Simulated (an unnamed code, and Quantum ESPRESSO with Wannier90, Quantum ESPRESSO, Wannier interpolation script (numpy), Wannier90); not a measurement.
**Do two codes agree on the Hall response of 2H TaSSe monolayer?**

The same cell of 2H TaSSe monolayer goes through two programs. Which numbers are robust?

Main program and level: unnamed code, and Quantum ESPRESSO with Wannier90; PBE, plane waves, spinors with spin–orbit coupling; Wannier interpolation.

This is a report of a sequence of runs, with most program output left out.

## Step 1: The starting structure

The cell holds 3 atoms: 1 Ta, 1 S and 1 Se. Its edges and angles: a = 3.599 Å, b = 3.599 Å, c = 16.660 Å, α = 90.0°, β = 90.0°, γ = 120.0°. own sheet built from covalent radii, 13 A of vacuum; start for a relaxation. Vacuum lies along c.

Coordinates:

```cif
data_structure
_symmetry_space_group_name_H-M 'P 1'
_symmetry_Int_Tables_number 1
_cell_length_a 3.5991
_cell_length_b 3.5991
_cell_length_c 16.6600
_cell_angle_alpha 90.000
_cell_angle_beta 90.000
_cell_angle_gamma 120.000
_cell_volume 186.89
loop_
_atom_site_label
_atom_site_type_symbol
_atom_site_fract_x
_atom_site_fract_y
_atom_site_fract_z
_atom_site_occupancy
Ta1 Ta 0.00000 0.00000 0.50446 1
S2 S 0.33333 0.66667 0.60747 1
Se3 Se 0.33333 0.66667 0.38808 1
```

 

## Step 2: Coarse relaxation

The built sheet is only a guess, so atoms and in-plane cell are relaxed first, cheaply: no spin–orbit coupling and a coarse mesh. The height of the cell is held.

Input file input.yaml:

```yaml
crystal:
  lattice:
    - [3.59905, 0.0, 0.0]
    - [-1.799525, 3.116869, 0.0]
    - [0.0, 0.0, 16.66]
  atoms:
    - { symbol: Ta, position: [0.0, 0.0, 0.50445554] }
    - { symbol: S, position: [0.33333333, 0.66666667, 0.60746809] }
    - { symbol: Se, position: [0.33333333, 0.66666667, 0.38807637] }
kpoints:
  mp_grid: { grid: [6, 6, 1] }
scf:
  occupations: { method: fermi_dirac, width: 0.05 }
  max_iter: 100
hamiltonian:
  xc: pbe
relax:
  adjacent_minimum: "off"
  f_tol: 0.05
  max_steps: 40
  cell: { fix: [c, alpha, beta] }
```

Launch:

```sh
> dft run input.yaml --threads 4 --pin off --max-ram 10240MiB --backend cpu --events-out ev --progress --plain --runs-dir out
```

It took 4.4 s on 4 threads of Arm Neoverse V2, shared host; peak memory 0.45 GiB.

Step by step:

| step | energy less that of the first step (eV) | largest force component (eV/Å) | pressure (GPa) | volume (Å³) |
| --- | --- | --- | --- | --- |
| 1 | 0.0000 | 3.0212 | -7.03 | 186.89 |
| 2 | -0.9378 | 0.8353 | -3.33 | 181.95 |
| 3 | -1.1114 | 0.7231 | 1.53 | 164.44 |
| 4 | -1.1385 | 0.1398 | -0.25 | 167.55 |
| 5 | -1.1395 | 0.0034 | -0.02 | 167.39 |
| 6* | -1.1388 | 0.0036 | -0.02 | 167.39 |

Relaxation steps marked * repeat the geometry before them on a plane-wave basis chosen anew for their cell, so energy and pressure can jump there.

The run keeps the 6 symmetry operations that it works with, so distortions that break them were not tested.

| cell as run | before | after | change |
| --- | --- | --- | --- |
| a (Å) | 3.599 | 3.406 | -5.4 % |
| b (Å) | 3.599 | 3.406 | -5.4 % |

The atoms that moved most (Å, along periodic axes as changes of fractional coordinates times the final cell, across vacuum about the mean position):

| atom | dx | dy | dz | length |
| --- | --- | --- | --- | --- |
| Se3 | 0.000 | 0.000 | 0.210 | 0.210 |
| S2 | 0.000 | 0.000 | -0.209 | 0.209 |

The relaxed structure:

```xyz
3
Lattice="3.4062 0.0000 0.0000 -1.7031 2.9498 0.0000 0.0000 0.0000 16.6600" Properties=species:S:1:pos:R:3
Ta    0.0000    0.0000    8.4030
S     0.0000    1.9665    9.9114
Se    0.0000    1.9665    6.6757
```

## Step 3: Relaxation

A finer mesh and a tighter force limit finish the relaxation; a new start also renews the basis for the changed cell.

Input file input.yaml:

```yaml
crystal:
  lattice:
    - [3.4061536953, 0.0, 0.0]
    - [-1.7030768476, 2.9498156293, 0.0]
    - [0.0, 0.0, 16.66]
  atoms:
    - { symbol: Ta, position: [0.0, 0.0, 0.5043796817] }
    - { symbol: S, position: [0.3333333333, 0.6666666667, 0.5949209328] }
    - { symbol: Se, position: [0.3333333333, 0.6666666667, 0.4006993855] }
kpoints:
  mp_grid: { grid: [8, 8, 1] }
scf:
  occupations: { method: fermi_dirac, width: 0.05 }
  max_iter: 100
hamiltonian:
  xc: pbe
relax:
  adjacent_minimum: "off"
  f_tol: 0.01
  max_steps: 60
  cell: { fix: [c, alpha, beta] }
```

Run time: 3.1 s. Hardware: 4 threads; peak memory 0.43 GiB.

Little changed from the start: no atom moved by 0.005 Å and no cell edge by 0.1 %.

## Step 4: Self-consistent run, the unnamed code

Without spin–orbit coupling the spin Hall conductivity of a non-magnetic crystal vanishes, so the run uses two-component states. It also sets the energy scale for the windows of the Wannier step. A path through the zone is solved too, as a test for the model.

Input file input.yaml:

```yaml
crystal:
  lattice:
    - [3.4070054405, 0.0, 0.0]
    - [-1.7035027202, 2.9505532623, 0.0]
    - [0.0, 0.0, 16.66]
  atoms:
    - { symbol: Ta, position: [0.0, 0.0, 0.5043665257] }
    - { symbol: S, position: [0.3333333333, 0.6666666667, 0.5948614816] }
    - { symbol: Se, position: [0.3333333333, 0.6666666667, 0.4007719926] }
kpoints:
  mp_grid: { grid: [7, 7, 1] }
  band_path:
    path:
      - [0.0, 0.0, 0.0]
      - [0.5, 0.0, 0.0]
      - [0.3333333333, 0.3333333333, 0.0]
      - [0.0, 0.0, 0.0]
    npoints: 15
scf:
  occupations: { method: fermi_dirac, width: 0.05 }
  n_extra_bands: 13
  max_iter: 120
hamiltonian:
  xc: pbe
magnetization:
  noncollinear: true
  spin_orbit: true
output:
  write_bands: true
  eigenvalues: true
checkpoint:
  write: ck
```

Elapsed: 16 s, on 4 threads; peak memory 0.95 GiB.

This step gave:

| Property | Result |
| --- | --- |
| Fermi energy | 0.3783 eV |

The run, held to time reversal, converged; its Fermi energy lies at 0.38 eV on this program's zero.

## Step 5: Topological invariants

The run restarts from the converged density, follows the filled states over planes of the zone, and reads parities where the symmetry of the state allows it.

input.yaml, the sections that differ from step 4:

```yaml
kpoints:
  mp_grid: { grid: [7, 7, 1] }
checkpoint:
  read: ck
output:
  topological_invariants: true
# crystal, scf, hamiltonian, magnetization: as in step 4
```

It took 40 s on 4 threads; peak memory 2.7 GiB; 2.5 min of CPU time.

Planes of the zone:

| normal | place | result |
| --- | --- | --- |
| b3 | centre | bands touch or are unresolved |

With an odd number of electrons, Kramers partners tie the last filled band to the next, so the system conducts and no index is defined.

## Step 6: Wannier functions

Hall sums need up to millions of k-points, far too many to solve directly. Wannier functions carry the Hamiltonian from a coarse mesh to any point. States in the frozen window are kept exactly on the mesh, and the wide outer window gives the s and p orbitals states to project on.

Trial orbitals: Ta 6s, Ta 5d, S 3s, S 3p, Se 4s and Se 4p (28 spinor functions). The windows are counted from the Fermi energy of the run before: outer to 11.9 eV above it, frozen to 3.0 eV.

input.yaml, as its differences from that of step 5:

```diff
@@ -23,2 +23,12 @@
 output:
-  topological_invariants: true
+  wannier:
+    kmesh: [5, 5, 1]
+    projections:
+      - { species: Ta, l: s, shell: 6 }
+      - { species: Ta, l: d, shell: 5 }
+      - { species: S, l: s, shell: 3 }
+      - { species: S, l: p, shell: 3 }
+      - { species: Se, l: s, shell: 4 }
+      - { species: Se, l: p, shell: 4 }
+    seedname: w
+    disentanglement: { window: [-13.83, 12.26], frozen_window: [-13.83, 3.38] }
```

Elapsed: 14 s, on 4 threads; peak memory 0.93 GiB.

The run warns that some states missed the solver's threshold; the test on the path below shows whether that reached the model.

The run wrote the overlaps, projections and energies for the next step.

## Step 7: Interpolation on dense meshes

Now the model is summed over the zone. Several meshes show the convergence; the finer ones use the symmetry of the state to skip equivalent points.

A script picks the subspace from the projections, lowers the spread by a short descent, and takes spin and orbital operators from the orthonormalised projections. Pairs of states closer than 0.02 eV are damped in the spin and orbital sums (the key broadening serves the optics alone). Meshes are rounded to multiples of the Wannier mesh, and the results are averaged over the point group, which imposes its zeros and equalities. The tops of the windows are set anew from the energies on the Wannier mesh. The cell holds 16.7 Å along the normal, vacuum included. Logs give S/cm of that cell; tables and results give the sheet's conductance, and components with a current or field along the normal have no meaning.

Input file berry.in:

```
seed = w
model = projections
fermi_energy = 0.37827
temperature = 100
threads = 4
electrons = 17
meshes = 55 55 1  120 120 1  175 175 1
reduce_mesh = true
outer_window = -13.83 11.93
frozen_window = -13.83 3.38
subspace_iterations = 15
spread_steps = 150
start = atomic
broadening = 0.05
plane = -0.5 -0.5 -0.0  1 0 0  0 1 0
plane_points = 61
node_window = 0.2
node_mesh = 14
bands_file = bands.tsv
path = 0 0 0  0.5 0 0  0.33333333 0.33333333 0  0 0 0
check_window = 1.5
```

Launch:

```sh
> python berry.py berry.in
```

Elapsed: 8.2 s, on 4 threads; peak memory 0.15 GiB.

The model follows the run's bands within 1.5 eV of the Fermi energy to 14 meV r.m.s. and 56 meV at worst, inside the 50 and 400 meV that were set as limits.

On the meshes from coarse to fine the spin Hall component z:xy at 100 K reads -0.157, -0.184 and -0.183 (hbar/e) e²/h. The last step changes it by under 1 %.

T = 100 K, mesh [175, 175, 1]. Spin Hall conductivity, z:xy against shift of the Fermi energy, zero at the neutral filling:

| shift of the Fermi energy (eV) | spin Hall conductivity, z:xy ((hbar/e) e²/h) |
| --- | --- |
| -1.50 | -0.732 |
| -1.40 | -0.184 |
| -1.35 | -0.014 |
| -1.25 | -0.259 |
| -1.20 | -0.397 |
| -1.10 | 0.571 |
| -1.00 | 0.667 |
| -0.95 | 0.35 |
| -0.85 | 0.023 |
| -0.75 | 0.009 |
| -0.70 | 0.009 |
| -0.60 | 0.009 |
| -0.55 | 0.009 |
| -0.45 | 0.019 |
| -0.35 | -0.053 |
| -0.30 | -0.091 |
| -0.20 | -0.145 |
| -0.10 | -0.198 |
| -0.05 | -0.2 |
| 0.00 | -0.183 |
| 0.05 | -0.151 |
| 0.10 | -0.143 |
| 0.20 | -0.121 |
| 0.30 | -0.12 |
| 0.35 | -0.13 |
| 0.45 | -0.132 |
| 0.55 | -0.094 |
| 0.60 | -0.061 |
| 0.70 | 0.015 |
| 0.75 | 0.063 |
| 0.85 | 0.118 |
| 0.95 | 0.003 |
| 1.00 | 0.001 |
| 1.10 | 0.001 |
| 1.20 | 0.001 |
| 1.25 | 0.001 |
| 1.35 | 0.001 |
| 1.40 | 0.001 |
| 1.50 | 0.001 |

## Step 8: Self-consistent run, Quantum ESPRESSO

The second program starts from the same cell.

Input file scf.in:

```
&control
  calculation = 'scf', prefix = 'w', outdir = './tmp', pseudo_dir = './pseudo'
/
&system
  ibrav = 0, nat = 3, ntyp = 3
  ecutwfc = 73
  occupations = 'smearing', smearing = 'fd', degauss = 0.003675
  nbnd = 49
  noncolin = .true., lspinorb = .true.
/
&electrons
  conv_thr = 1e-09, mixing_beta = 0.4, mixing_mode = 'plain', electron_maxstep = 100
/
CELL_PARAMETERS angstrom
 3.40700544 -0.00000000 0.00000000
 -1.70350272 2.95055326 -0.00000000
 0.00000000 0.00000000 16.66000000
ATOMIC_SPECIES
 Ta 1.0 Ta.upf
 S 1.0 S.upf
 Se 1.0 Se.upf
ATOMIC_POSITIONS crystal
 Ta -0.00000000 -0.00000000 0.50436653
 S 0.33333333 0.66666667 0.59486148
 Se 0.33333333 0.66666667 0.40077199
K_POINTS automatic
 7 7 1 0 0 0
```

Launch:

```sh
> OMP_NUM_THREADS=1 mpirun -n 4 pw.x -nk 4 -in scf.in > scf.out
```

Numbers from this step:

```
Fermi energy : 0.439 eV
```

The run, held to time reversal, converged; its Fermi energy lies at 0.44 eV on this program's zero.

## Step 9: States on the Wannier mesh

This interface needs every point of a uniform mesh, without symmetry, and many empty states for the outer window.

Input file nscf.in:

```
&control
  calculation = 'nscf', prefix = 'w', outdir = './tmp', pseudo_dir = './pseudo', verbosity = 'low'
/
&system
  ibrav = 0, nat = 3, ntyp = 3
  ecutwfc = 73
  occupations = 'smearing', smearing = 'fd', degauss = 0.003675
  nbnd = 112
  noncolin = .true., lspinorb = .true.
  nosym = .true., noinv = .true.
/
&electrons
  conv_thr = 1e-09, mixing_beta = 0.4, mixing_mode = 'plain', electron_maxstep = 100, diago_full_acc = .true.
/
CELL_PARAMETERS angstrom
 3.40700544 -0.00000000 0.00000000
 -1.70350272 2.95055326 -0.00000000
 0.00000000 0.00000000 16.66000000
ATOMIC_SPECIES
 Ta 1.0 Ta.upf
 S 1.0 S.upf
 Se 1.0 Se.upf
ATOMIC_POSITIONS crystal
 Ta -0.00000000 -0.00000000 0.50436653
 S 0.33333333 0.66666667 0.59486148
 Se 0.33333333 0.66666667 0.40077199
K_POINTS crystal
25
 0.0000000000 0.0000000000 0.0000000000 0.04000000
 0.0000000000 0.2000000000 0.0000000000 0.04000000
 0.0000000000 0.4000000000 0.0000000000 0.04000000
 ... (the rest of the uniform mesh)
```

Launch:

```sh
> OMP_NUM_THREADS=1 mpirun -n 4 pw.x -nk 4 -in nscf.in > nscf.out
```

## Step 10: The interface to Wannier90

Overlaps between neighbouring points give spreads and the position operator; the spin matrices serve the spin current.

Input file pw2wan.in:

```
&inputpp
  outdir = './tmp', prefix = 'w', seedname = 'w'
  write_mmn = .true., write_amn = .true., write_spn = .true., spn_formatted = .true.
/
```

Launch:

```sh
> OMP_NUM_THREADS=1 mpirun -n 4 pw2wannier90.x -in pw2wan.in > pw2wannier90.out
```

## Step 11: Wannier90

The subspace is chosen for smoothness across the zone with the frozen states kept; with no localisation steps the functions are the projections of the trial orbitals on that subspace.

Input file w.win:

```
num_wann = 28
num_bands = 94
exclude_bands = 1-18
dis_win_max = 21.7
dis_froz_max = 3.44
dis_num_iter = 40
dis_conv_tol = 1e-7
dis_mix_ratio = 0.8
num_iter = 0
conv_tol = 1e-6
conv_window = 4
num_print_cycles = 50
guiding_centres = true
spinors = true
spn_formatted = true
write_u_matrices = true
begin projections
f=-0.000000,-0.000000,0.504367:s;d
f=0.333333,0.666667,0.594861:s;p
f=0.333333,0.666667,0.400772:s;p
end projections
begin unit_cell_cart
ang
 3.40700544 -0.00000000 0.00000000
 -1.70350272 2.95055326 -0.00000000
 0.00000000 0.00000000 16.66000000
end unit_cell_cart
begin atoms_frac
Ta -0.00000000 -0.00000000 0.50436653
S 0.33333333 0.66666667 0.59486148
Se 0.33333333 0.66666667 0.40077199
end atoms_frac
mp_grid = 5 5 1
begin kpoints
 0.0000000000 0.0000000000 0.0000000000
 0.0000000000 0.2000000000 0.0000000000
 0.0000000000 0.4000000000 0.0000000000
 ... (the rest of the uniform mesh)
end kpoints
```

Launch:

```sh
> OMP_NUM_THREADS=1 mpirun -n 4 wannier90.x w > wannier90.out
```

Wannier90's subspace iteration was stopped at its cap, which is common practice; the check of the interpolation is the first test of the model.

This step gave:

| Property | Result |
| --- | --- |
| gauge-invariant spread | 32.50 Å² |
| diagonal spread | 0.09637 Å² |
| off-diagonal spread | 13.44 Å² |
| total spread | 46.03 Å² |

Interpolated by postw90 (geninterp) along a path through the zone, the model misses the run's bands near the Fermi energy by 27 meV r.m.s. (90 meV at most).

## Step 12: Interpolation on dense meshes

The same sums are made on Wannier90's model.

A script takes Wannier90's subspace and gauge as they are, with no iterations of its own, and reads the exact spin matrices. Pairs of states closer than 0.02 eV are damped in the spin and orbital sums (the key broadening serves the optics alone). Meshes are rounded to multiples of the Wannier mesh, and the results are averaged over the point group, which imposes its zeros and equalities. The cell holds 16.7 Å along the normal, vacuum included. Logs give S/cm of that cell; tables and results give the sheet's conductance, and components with a current or field along the normal have no meaning.

Input file berry.in:

```
seed = w
model = wannier90
reduce_mesh = true
fermi_energy = 0.43900
temperature = 100
threads = 4
electrons = 17
meshes = 55 55 1  120 120 1  175 175 1
outer_window = -13.83 21.7
frozen_window = -13.83 3.44
broadening = 0.05
plane = -0.5 -0.5 -0.0  1 0 0  0 1 0
plane_points = 61
node_window = 0.2
node_mesh = 14
```

Launch:

```sh
> python berry.py berry.in
```

It took 5.6 s on 4 threads; peak memory 0.19 GiB.

The model follows the run's bands within 1.5 eV of the Fermi energy to 27 meV r.m.s. and 90 meV at worst, inside the 50 and 400 meV that were set as limits.

On the meshes from coarse to fine the spin Hall component z:xy at 100 K reads -0.123, -0.166 and -0.161 (hbar/e) e²/h. The last step changes it by about 3 %.

## Step 13: Side by side

Potentials: PAW in the unnamed code, norm-conserving in Quantum ESPRESSO. Cutoffs 420 and 993.2 eV, self-consistent meshes 7×7×1 and 7×7×1, smearing 0.05 and 0.05 eV.

| quantity | unnamed code | Quantum ESPRESSO |
| --- | --- | --- |
| spin Hall conductivity ((hbar/e) e²/h) | -0.183 | -0.161 |
| miss along the path near the Fermi energy, r.m.s. (eV) | 0.01358 | 0.0268 |

The runs together. Table of spin Hall conductivity by shift of the Fermi energy, zero at the neutral filling; values in (hbar/e) e²/h:

| shift of the Fermi energy (eV) | unnamed code | Quantum ESPRESSO |
| --- | --- | --- |
| -1.50 | -0.732 | -0.622 |
| -1.35 | -0.014 | -0.09 |
| -1.20 | -0.397 | -0.197 |
| -1.05 | 0.777 | 0.75 |
| -0.95 | 0.35 | 0.577 |
| -0.80 | 0.009 | 0.031 |
| -0.65 | 0.009 | 0.031 |
| -0.50 | 0.009 | 0.031 |
| -0.35 | -0.053 | -0.027 |
| -0.20 | -0.145 | -0.12 |
| -0.05 | -0.2 | -0.186 |
| 0.00 | -0.183 | -0.161 |
| 0.05 | -0.151 | -0.124 |
| 0.20 | -0.121 | -0.067 |
| 0.35 | -0.13 | -0.093 |
| 0.50 | -0.117 | -0.048 |
| 0.65 | -0.023 | 0.079 |
| 0.80 | 0.107 | 0.213 |
| 0.95 | 0.003 | 0.032 |
| 1.05 | 0.001 | 0.028 |
| 1.20 | 0.001 | 0.028 |
| 1.35 | 0.001 | 0.028 |
| 1.50 | 0.001 | 0.028 |

## Step 14: Results

```yaml
spin_hall_conductivity_dft: -0.183 (hbar/e) e²/h
spin_hall_conductivity_quantum_espresso: -0.161 (hbar/e) e²/h
```

In words: The spin Hall conductivities, -0.183 and -0.161, differ by 12 % of the larger. In doubt for Quantum ESPRESSO: the spin Hall value (on the coarsest mesh the averaging over the point group removed a part that isn't small against it). Over the scan the two curves (z:xy) lie furthest apart at a shift of -1.25 eV (-0.259 against -0.689), which is 50 % of the larger curve's peak. Both models are summed by one script on like meshes, so this tests the states and the Wannier functions, not the sum. The spin operators differ too: projected for the unnamed code, exact for Quantum ESPRESSO. Only the intrinsic part is computed; wherever there are carriers, scattering adds side-jump and skew parts of either sign.

[Logs and program files are shortened in this print: banners, set-up blocks, solver, clock and traceback lines can be left out without a mark of their own.]

[Logs are printed without paths, hosts, clocks, repeated set-up lines and the standing remarks that a program may print on its own settings, such as how far it seeks lower states.]

[Hosts, paths, dates, database ids (printed as entryN), source tags and the programs' standing remarks are cut or masked in the printed files.]

[Where a cell is said to come from a database of computed structures, the database is the Materials Project.]

[Lattice constants of own cells that a recipe calls measured were typed without a cited source.]

[This study's Quantum ESPRESSO runs used version 7.5.]
